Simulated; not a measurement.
## Ba(110) slab, 5 layers: phonon inputs changed

Wanted: the effect of changed and faulty phonon settings on Ba(110) slab, 5 layers.

Main program and level: unnamed code; DFT LDA, scalar-relativistic, plane waves, PAW; PAW set soft_1.

### 1. Set-up

The cell holds 5 atoms: 5 Ba. Cell: a = 4.123 Å, b = 4.123 Å, c = 52.197 Å, α = 90.0°, β = 90.0°, γ = 68.1°. It derives from Ba. Vacuum lies along c.

### 2. Linear response at the zone centre

The cell comes from relaxations at this level that are not shown. The zone centre is the only wavevector solved here; it holds the modes that light can see, as far as symmetry allows. No field response is asked, since the mesh shows no gap.

The input, input.yaml:

```yaml
crystal:
  lattice:
    - [2.3082856175, 3.4160618339, 0.0]
    - [-2.3082856175, 3.4160618339, 0.0]
    - [0.0, 0.0, 52.1974011064]
  atoms:
    - { symbol: Ba, position: [0.0, 0.0, 0.1312942873] }
    - { symbol: Ba, position: [0.5, 0.5, 0.1953492829] }
    - { symbol: Ba, position: [0.0, 0.0, 0.2605369178] }
    - { symbol: Ba, position: [0.5, 0.5, 0.3257245527] }
    - { symbol: Ba, position: [0.0, 0.0, 0.3897795483] }
  periodic: [true, true, false]
kpoints:
  mp_grid: { grid: [12, 12, 1] }
hamiltonian:
  xc: lda
  pseudopotentials: { kind: paw, paw: { folder: soft_1 }, xc_functional: pbe }
scf:
  occupations: { method: methfessel_paxton, width: 0.2 }
output:
  eigenvalues: true
phonons:
  method: dfpt
```

Launch:

```bash
dft run input.yaml --threads 4 --pin off --max-ram 16384MiB --backend cpu --events-out ev --progress --plain --runs-dir out
```

Numbers of over 12 decimals in the logs are rounded to 6 here.

The program printed:

```text
Warning: crystal.symmetry: narrowed to the stabiliser of the run's FFT grids — unitary ops 8 → 4. A phonons.method: dfpt run fills in the rows of the dynamical matrix that it does not solve by its symmetry operations, which is exact only for operations that map its FFT grids onto themselves: filled in by any other, the frequencies could depend on the order in which like atoms are typed, or, by more than the grids' own error, on where the crystal sits among the grids' points. Excluded: 4 operations. The run can therefore solve more perturbations, solve them on more k-points, or both, and cost more. [rest of the remark cut]
Engine: dft, aarch64-unknown-linux-gnu
Pseudopotentials: kind: paw
Pseudopotential: Ba, paw, valence charge 10, recommended cutoff 420 eV (normal), soft_1/Ba.paw
Functional definition: SPW92
  exchange = slater_x
  correlation = pw_c
Crystal: 5 atoms, lattice volume = 823.179 Å³
Basis set: ecut = 420 eV, 16003 PW (Γ), exchange–correlation on 60×60×720 points (8 copies of the dense FFT grid, shifted against one another)
Bands: 30, of which v1, the nominal top of the filled ones, is band 25 counted from 1 (24 counted from 0)
Symmetry: 8 space group operations
k-points: 43 of 144 (irreducible under 4 space group operations)
Non-local potential: Ba, projectors of the file, l = 0: 3, l = 1: 2, l = 2: 2, l = 3: 2
PAW form: soft (Blöchl's): semilocal exchange-correlation on the pseudo side does not see the compensation charge
PAW frozen core: Ba, regenerated for the run's functional, and the local potential with it (the file was generated under x = pbe(κ = 0.804, μ = 0.219515), c = pbe(β = 0.066725))
PAW one-centre angular grid: Ba, 194 points (default); XC on 64 Gauss nodes
Initial density: superposition of atomic densities (neutral atoms: chi_scale 0, normalization atom)
Initial wavefunctions: pseudopotential atomic-orbital guess
Functional: x = slater, c = lda
SCF iter   1: F=—  HF=-28898.956516 eV  |F-HF|=—  |Δ(HF+E_count)|=         —  Δρ=5.97e-3  dr2=1.34e1  ethr=3.10e-3  ⟨swp⟩=19.3  Hψ=27898  notcnv=0
automatic band count: the SCF goes on with 35 bands, as 30 were too few: the levels above may hold too much charge
preconditioner: auto → LDOS  [metal: Δε(μ)=0.003 eV  Ē_g=1.822 eV  σ=0.200 eV  W_gap=0.01  n_scr=56 (ndim 8)  ℏωp=4.1 eV  f_vac=0.617  D(μ)=4.38/eV (n_scr^D=16)  β→1.0]
SCF iter   2: F=—  HF=-28899.890025 eV  |F-HF|=—  |Δ(HF+E_count)|=   9.34e-1  S|Δr|=    0.00e0  Δρ=1.22e-2  dr2=9.78e1  ethr=3.10e-3  ⟨swp⟩=10.2  Hψ=6539  notcnv=0  defer=56  recentre
SCF iter   3: F=—  HF=-28898.122894 eV  |F-HF|=—  |Δ(HF+E_count)|=    1.77e0  S|Δr|=    0.00e0  Δρ=3.43e-3  dr2=5.10e0  ethr=3.10e-3  ⟨swp⟩=19.2  Hψ=25916  notcnv=0  defer=10
automatic band count: the SCF goes on with 45 bands, as 35 were too few: they end inside the smearing window of the response
SCF iter   4: F=—  HF=-28897.772578 eV  |F-HF|=—  |Δ(HF+E_count)|=   3.50e-1  S|Δr|=    0.00e0  Δρ=1.92e-3  dr2=9.21e-1  ethr=3.10e-3  ⟨swp⟩=1.4  Hψ=2313  notcnv=0  defer=102
SCF iter   5: F=—  HF=-28897.869962 eV  |F-HF|=—  |Δ(HF+E_count)|=   9.74e-2  S|Δr|=    0.00e0  Δρ=3.00e-3  dr2=4.48e0  ethr=1.84e-3  ⟨swp⟩=3.7  Hψ=2944  notcnv=0  defer=135  recentre
SCF iter   6: F=—  HF=-28897.718098 eV  |F-HF|=—  |Δ(HF+E_count)|=   1.52e-1  S|Δr|=    0.00e0  Δρ=8.04e-4  dr2=2.76e-1  ethr=1.84e-3  ⟨swp⟩=1.8  Hψ=1965  notcnv=0  defer=213
SCF iter   7: F=—  HF=-28897.708182 eV  |F-HF|=—  |Δ(HF+E_count)|=   9.92e-3  S|Δr|=    0.00e0  Δρ=1.85e-4  dr2=1.53e-2  ethr=5.52e-4  ⟨swp⟩=1.5  Hψ=1910  notcnv=0  defer=271
SCF iter   8: F=—  HF=-28897.708976 eV  |F-HF|=—  |Δ(HF+E_count)|=   7.94e-4  S|Δr|=    0.00e0  Δρ=1.49e-4  dr2=1.49e-2  ethr=3.06e-5  ⟨swp⟩=2.1  Hψ=1852  notcnv=0  defer=276
SCF iter   9: F=—  HF=-28897.709363 eV  |F-HF|=—  |Δ(HF+E_count)|=   3.88e-4  S|Δr|=    0.00e0  Δρ=1.80e-4  dr2=1.74e-2  ethr=2.98e-5  ⟨swp⟩=1.1  Hψ=1619  notcnv=0  defer=277
SCF iter  10: F=—  HF=-28897.708534 eV  |F-HF|=—  |Δ(HF+E_count)|=   8.30e-4  S|Δr|=    0.00e0  Δρ=6.39e-5  dr2=1.78e-3  ethr=2.98e-5  ⟨swp⟩=1.1  Hψ=1624  notcnv=0  defer=285
SCF iter  11: F=—  HF=-28897.708457 eV  |F-HF|=—  |Δ(HF+E_count)|=   7.69e-5  S|Δr|=    0.00e0  Δρ=8.73e-6  dr2=5.11e-6  ethr=3.56e-6  ⟨swp⟩=2.0  Hψ=1850  notcnv=0  defer=284
SCF iter  12: F=—  HF=-28897.708459 eV  |F-HF|=—  |Δ(HF+E_count)|=   2.09e-6  S|Δr|=    0.00e0  Δρ=4.43e-6  dr2=4.24e-7  ethr=1.02e-8  ⟨swp⟩=3.7  Hψ=3562  notcnv=0  defer=284
SCF iter  13: F=—  HF=-28897.708593 eV  |F-HF|=—  |Δ(HF+E_count)|=   1.34e-4  S|Δr|=    0.00e0  Δρ=1.77e-6  dr2=1.02e-7  ethr=8.48e-10  ⟨swp⟩=3.0  Hψ=3415  notcnv=0  defer=286
SCF iter  14: F=—  HF=-28897.708593 eV  |F-HF|=—  |Δ(HF+E_count)|=   1.84e-9  S|Δr|=    0.00e0  Δρ=3.55e-7  dr2=7.32e-9  ethr=2.04e-10  ⟨swp⟩=2.7  Hψ=2674  notcnv=0  defer=286
SCF iter  15: F=—  HF=-28897.708593 eV  |F-HF|=—  |Δ(HF+E_count)|=   5.84e-9  S|Δr|=    0.00e0  Δρ=1.25e-7  dr2=5.80e-10  ethr=1.46e-11  ⟨swp⟩=2.6  Hψ=2780  notcnv=0  defer=286
SCF iter  16: F=—  HF=-28897.708593 eV  |F-HF|=—  |Δ(HF+E_count)|=  7.71e-10  S|Δr|=    0.00e0  Δρ=3.17e-8  dr2=6.25e-11  ethr=1.16e-12  ⟨swp⟩=2.9  Hψ=2962  notcnv=0  defer=286
SCF iter  17: F=-28897.708593 eV  HF=-28897.708593 eV  |F-HF|=6.55e-11  |Δ(HF+E_count)|=  7.35e-10  S|Δr|=    0.00e0  Δρ=1.53e-8  dr2=6.85e-12  ethr=1.00e-12  ⟨swp⟩=29.3  Hψ=19198  notcnv=0
SCF 1 converged in 17 iterations: F = -28897.708593 eV  dr2 = 6.85e-12
  greatest PAW one-centre occupation: 0.961 electrons in one spin orbital (limit 2), on the Ba atom at site 3 (counted from 0), in its partial waves of l = 0
DFPT response loops at Γ: preconditioner auto → none (partly filled bands, converged f_vac=0.631); β = 0.50; Broyden in place of MSR1
SCF converged after 17 iterations
Stability not checked: this state was not tested for a lower state beside it, because cold or Methfessel-Paxton smearing, or corrected tetrahedra, fill the levels in a way that the test cannot read (fill_not_monotonic; see scf.lower_state_search)
Free energy (F): -28897.708593 eV
Harris-Foulkes:  -28897.708593 eV  (|F-HF|=6.55e-11)
Internal energy: -28897.725542 eV  (E = F + TS)
E sigma→0 (E₀):  -28897.712830 eV
Entropy (-TS):   0.016949 eV (3.390 meV/atom)
Fermi energy:    -2.585106 eV
--- Per-component energies (eV) ---
  E_band       = -840.317918
  E_kinetic    = 789.850258
  E_local      = -109346.505036  (includes V_loc(G=0)·N_el)
  E_nonlocal   = 482.395648
  E_hartree    = 54044.293303
  E_xc         = -974.284140
  E_vxc        = -632.104541  (∫ρ·V_xc dr)
  E_paw        = -25137.987532  (= ΣΔE_a)
  E_vpaw       = -222.540462  (= ΣTr[D̂ρ^β])
  E_aug_tail   = -0.000018  (compensation charges beyond the density's cutoff)
  E_ewald      = 51243.099374
  E_core_change = 1.412599  (= ΣΔE_core)
  E_smearing   = 0.016949  (= −TS)
  E_closure    = -0.000000  (closes the sum)
  Σ components = -28897.708593   (vs F -28897.708593, Δ=0.00e0)
--- Band table (eV; the first three rows and the last of 43) ---
  k-point 0: bands = [... 21 lower, -4.9389, -4.4303, -3.9308, -3.6676, -2.2156, -2.1878, -1.7418 (-1.7418°), -1.6455 (-1.6455°), ... 16 higher]
  k-point 1: bands = [... 21 lower, -4.8228, -4.3186, -3.8134, -3.5418, -2.1930, -2.1591, -1.7546 (-1.7546°), -1.6695 (-1.6695°), ... 16 higher]
  k-point 2: bands = [... 21 lower, -4.5063, -4.0264, -3.5130, -3.2056, -2.1568, -2.1196, -1.8270, -1.7848, ... 16 higher]
  k-point 42: bands = [... 21 lower, -3.2985, -3.2737, -3.2683, -3.0830, -3.0056, -2.9785, -2.4199, -1.6725, ... 16 higher]
  ° read free of the cell's end (the report's vacuum.weakly_bound_levels)
--- Phonons (Γ-DFPT): 15 representative perturbations + reference, on 43 of 144 k-points (Σ response iterations 50) ---
  ASR residual: 1.149e-4 → 0.000e0 eV/Å²; symmetrization residual: 1.639e-5 eV/Å²
  The last average, over the group as it would stand without the narrowing to the FFT grids, took up to 1.090e-5 eV/Å² of the zone centre's force constants
  ASR residual per site (eV/Å²): 8.20e-5 1.13e-4 5.81e-5 1.15e-4 1.05e-4
  Γ frequencies (cm⁻¹): 0.00 0.00 0.00 7.35 14.42 16.75 17.00 17.02 23.56 32.67 44.01 46.86 50.62 67.80 79.27
  non-analytic LO–TO correction: not included (Born effective charges unavailable; polar crystals: no LO–TO splitting at Γ)
```

Elapsed: 10 min, on 4 threads of Arm Neoverse V2, shared host; peak memory 5.2 GiB; 40 min of CPU time.

In the SCF lines HF is the Harris–Foulkes energy and dr2 the Hartree energy of the density residual, in eV; the loop may stop once dr2 is under the threshold and the program's other checks hold. Hψ counts applications of the Hamiltonian.

Numbers from this step:

```yaml
gap_on_the_k_mesh: 0 eV
sum_rule_residual_before_enforcement: 1.15e-4 eV/Å²
point_group: mmm
area_per_atom: 3.154 Å²
highest_optical_mode_at_the_zone_centre_no_lo_to_term: 79.27 cm⁻¹
lowest_optical_zone_centre_mode: 7.35 cm⁻¹
```

Patterns of degenerate modes are one choice out of their space. Modes at Γ:

| mode | frequency (cm⁻¹) | symmetry |
| --- | --- | --- |
| 1 | 0.0 | acoustic |
| 2 | 0.0 | acoustic |
| 3 | 0.0 | acoustic |
| 4 | 7.3 | B3g |
| 5 | 14.4 | B2u |
| 6 | 16.8 | B2g |
| 7 | 17.0 | not assigned |
| 8 | 17.0 | not assigned |
| 9 | 23.6 | Ag |
| 10 | 32.7 | B3u |
| 11 | 44.0 | B2g |
| 12 | 46.9 | B1u |
| 13 | 50.6 | B3u |
| 14 | 67.8 | Ag |
| 15 | 79.3 | B1u |

Displacements in mode 5 (14.4 cm⁻¹), the largest set to 1:
```
Ba1  0.00 -0.77  0.00
Ba2  0.00  0.27  0.00
Ba3  0.00  1.00  0.00
Ba4  0.00  0.27  0.00
Ba5  0.00 -0.77  0.00
```

Displacements in mode 10 (32.7 cm⁻¹), the largest set to 1:
```
Ba1 -0.74  0.00  0.00
Ba2  0.24  0.00  0.00
Ba3  1.00  0.00  0.00
Ba4  0.24  0.00  0.00
Ba5 -0.74  0.00  0.00
```

Before it was imposed, the acoustic sum rule was missed by 1.1e-4 eV/Å². Small misses are needed for a sound result but don't prove that mesh and cutoff are converged. The lowest optical mode is real, 7.3 cm⁻¹.

### 3. Test: field response on

The change under test: field response on. The response to a static field needs a gap. Against the base run the input also has a cap on SCF iterations.

input.yaml, as its differences from that of step 2:

```diff
@@ -19,2 +19,3 @@
   occupations: { method: methfessel_paxton, width: 0.2 }
+  max_iter: 70
 output:
@@ -23 +24,2 @@
   method: dfpt
+  dielectric: true
```

The program printed:

```text
Warning: phonons.dielectric: true without phonons.rigid_motions: the static dielectric tensor ε⁰ will be withheld (ε∞, Z* and the rows of modes are given); for a crystal or a slab, whose only rigid motions are the translations, set phonons.rigid_motions: translations
Warning: crystal.symmetry: narrowed to the stabiliser of the run's FFT grids — unitary ops 8 → 4. A phonons.method: dfpt run fills in the rows of the dynamical matrix that it does not solve by its symmetry operations, which is exact only for operations that map its FFT grids onto themselves: filled in by any other, the frequencies could depend on the order in which like atoms are typed, or, by more than the grids' own error, on where the crystal sits among the grids' points. Excluded: 4 operations. The run can therefore solve more perturbations, solve them on more k-points, or both, and cost more. [rest of the remark cut]
Engine: dft, aarch64-unknown-linux-gnu
Pseudopotentials: kind: paw
Pseudopotential: Ba, paw, valence charge 10, recommended cutoff 420 eV (normal), soft_1/Ba.paw
Functional definition: SPW92
  exchange = slater_x
  correlation = pw_c
Crystal: 5 atoms, lattice volume = 823.179 Å³
Basis set: ecut = 420 eV, 16003 PW (Γ), exchange–correlation on 60×60×720 points (8 copies of the dense FFT grid, shifted against one another)
Bands: 30, of which v1, the nominal top of the filled ones, is band 25 counted from 1 (24 counted from 0)
Symmetry: 8 space group operations
k-points: 74 of 144 (irreducible under 1 space group operation, time reversal used)
Non-local potential: Ba, projectors of the file, l = 0: 3, l = 1: 2, l = 2: 2, l = 3: 2
PAW form: soft (Blöchl's): semilocal exchange-correlation on the pseudo side does not see the compensation charge
PAW frozen core: Ba, regenerated for the run's functional, and the local potential with it (the file was generated under x = pbe(κ = 0.804, μ = 0.219515), c = pbe(β = 0.066725))
PAW one-centre angular grid: Ba, 194 points (default); XC on 64 Gauss nodes
Initial density: superposition of atomic densities (neutral atoms: chi_scale 0, normalization atom)
Initial wavefunctions: pseudopotential atomic-orbital guess
Functional: x = slater, c = lda
SCF iter   1: F=—  HF=-28898.956814 eV  |F-HF|=—  |Δ(HF+E_count)|=         —  Δρ=5.97e-3  dr2=1.34e1  ethr=3.10e-3  ⟨swp⟩=19.0  Hψ=47082  notcnv=0
automatic band count: the SCF goes on with 35 bands, as 30 were too few: the levels above may hold too much charge
preconditioner: auto → LDOS  [metal: Δε(μ)=0.007 eV  Ē_g=1.824 eV  σ=0.200 eV  W_gap=0.03  n_scr=56 (ndim 8)  ℏωp=4.1 eV  f_vac=0.617  D(μ)=4.38/eV (n_scr^D=16)  β→1.0]
SCF iter   2: F=—  HF=-28899.884335 eV  |F-HF|=—  |Δ(HF+E_count)|=   9.28e-1  S|Δr|=    0.00e0  Δρ=1.22e-2  dr2=9.76e1  ethr=3.10e-3  ⟨swp⟩=9.5  Hψ=11253  notcnv=0  defer=93  recentre
[...]
SCF iter  13: F=—  HF=-28897.708593 eV  |F-HF|=—  |Δ(HF+E_count)|=   1.33e-4  S|Δr|=    0.00e0  Δρ=1.77e-6  dr2=1.12e-7  ethr=9.20e-10  ⟨swp⟩=3.1  Hψ=6080  notcnv=0  defer=484
SCF iter  14: F=—  HF=-28897.708593 eV  |F-HF|=—  |Δ(HF+E_count)|=   1.84e-9  S|Δr|=    0.00e0  Δρ=3.30e-7  dr2=5.75e-9  ethr=2.24e-10  ⟨swp⟩=2.8  Hψ=4740  notcnv=0  defer=484
SCF iter  15: F=—  HF=-28897.708593 eV  |F-HF|=—  |Δ(HF+E_count)|=   5.55e-9  S|Δr|=    0.00e0  Δρ=1.29e-7  dr2=5.95e-10  ethr=1.15e-11  ⟨swp⟩=2.7  Hψ=4925  notcnv=0  defer=484
SCF iter  16: F=—  HF=-28897.708593 eV  |F-HF|=—  |Δ(HF+E_count)|=   1.54e-9  S|Δr|=    0.00e0  Δρ=4.64e-8  dr2=1.57e-10  ethr=1.19e-12  ⟨swp⟩=2.7  Hψ=4509  notcnv=0  defer=484
SCF iter  17: F=-28897.708593 eV  HF=-28897.708593 eV  |F-HF|=5.46e-11  |Δ(HF+E_count)|=  7.71e-10  S|Δr|=    0.00e0  Δρ=1.98e-8  dr2=1.26e-11  ethr=1.00e-12  ⟨swp⟩=30.3  Hψ=31953  notcnv=0
SCF 1 converged in 17 iterations: F = -28897.708593 eV  dr2 = 1.26e-11
[...]
Step failed. What follows is not a result of the run: it is the report of the last solve that finished, which converged after 17 SCF iterations.
Free energy (F): -28897.708593 eV
Harris-Foulkes:  -28897.708593 eV  (|F-HF|=5.46e-11)
Internal energy: -28897.725542 eV  (E = F + TS)
E sigma→0 (E₀):  -28897.712830 eV
Entropy (-TS):   0.016949 eV (3.390 meV/atom)
Fermi energy:    -2.585106 eV
Step filling:    the computed levels leave a gap of 0.0000 eV = 0.0 smearing widths at the electron count; against every level under it full and every level over it empty, smearing changes F+E_penalty+E_count by +3.728 meV and its σ→0 estimate by -0.509 meV
--- Per-component energies (eV) ---
  E_band       = -840.317909
  E_kinetic    = 789.850260
  E_local      = -109346.505163  (includes V_loc(G=0)·N_el)
  E_nonlocal   = 482.395649
  E_hartree    = 54044.293429
  E_xc         = -974.284140
  E_vxc        = -632.104542  (∫ρ·V_xc dr)
  E_paw        = -25137.987532  (= ΣΔE_a)
  E_vpaw       = -222.540462  (= ΣTr[D̂ρ^β])
  E_aug_tail   = -0.000018  (compensation charges beyond the density's cutoff)
  E_ewald      = 51243.099374
  E_core_change = 1.412599  (= ΣΔE_core)
  E_smearing   = 0.016949  (= −TS)
  E_closure    = 0.000000  (closes the sum)
  Σ components = -28897.708593   (vs F -28897.708593, Δ=0.00e0)
--- Band table (eV; the first three rows and the last of 74) ---
  k-point 0: bands = [... 21 lower, -4.9389, -4.4303, -3.9308, -3.6676, -2.2156, -2.1878, -1.7418 (-1.7418°), -1.6455 (-1.6455°), ... 16 higher]
  k-point 1: bands = [... 21 lower, -4.8228, -4.3186, -3.8134, -3.5418, -2.1930, -2.1591, -1.7546 (-1.7546°), -1.6695 (-1.6695°), ... 16 higher]
  k-point 2: bands = [... 21 lower, -4.5063, -4.0264, -3.5130, -3.2056, -2.1568, -2.1196, -1.8270, -1.7848, ... 16 higher]
  k-point 73: bands = [... 21 lower, -3.2985, -3.2737, -3.2683, -3.0830, -3.0056, -2.9785, -2.4199, -1.6725, ... 16 higher]
  ° read free of the cell's end (the report's vacuum.weakly_bound_levels)
End of that report.
Error: Γ-DFPT ε∞ and Z* are undefined for a ground state with partly filled bands, as here, since free carriers in a crystal screen a static homogeneous field. In a gapped crystal the cause is smearing tails, as with the default Fermi–Dirac width of 0.1 eV at gaps under some 2 eV. If the crystal has a gap, set `scf.occupations.method: fixed`, or, in a phonon run without `phonons.dynamical_quadrupoles`, leave `phonons [...]
```

Elapsed: 1.8 min, on 4 threads; peak memory 2.5 GiB.

The run ended with an error after its SCF cycle had converged; no result of it is taken.

The fault put into the input: a field response asked of a metal.

[end of part 1 of 2]

[Logs are printed without paths, hosts, clocks, repeated set-up lines and the standing remarks that a program may print on its own settings, such as how far it seeks lower states.]

[Hosts, paths, dates, database ids (printed as entryN), source tags and the programs' standing remarks are cut or masked in the printed files.]
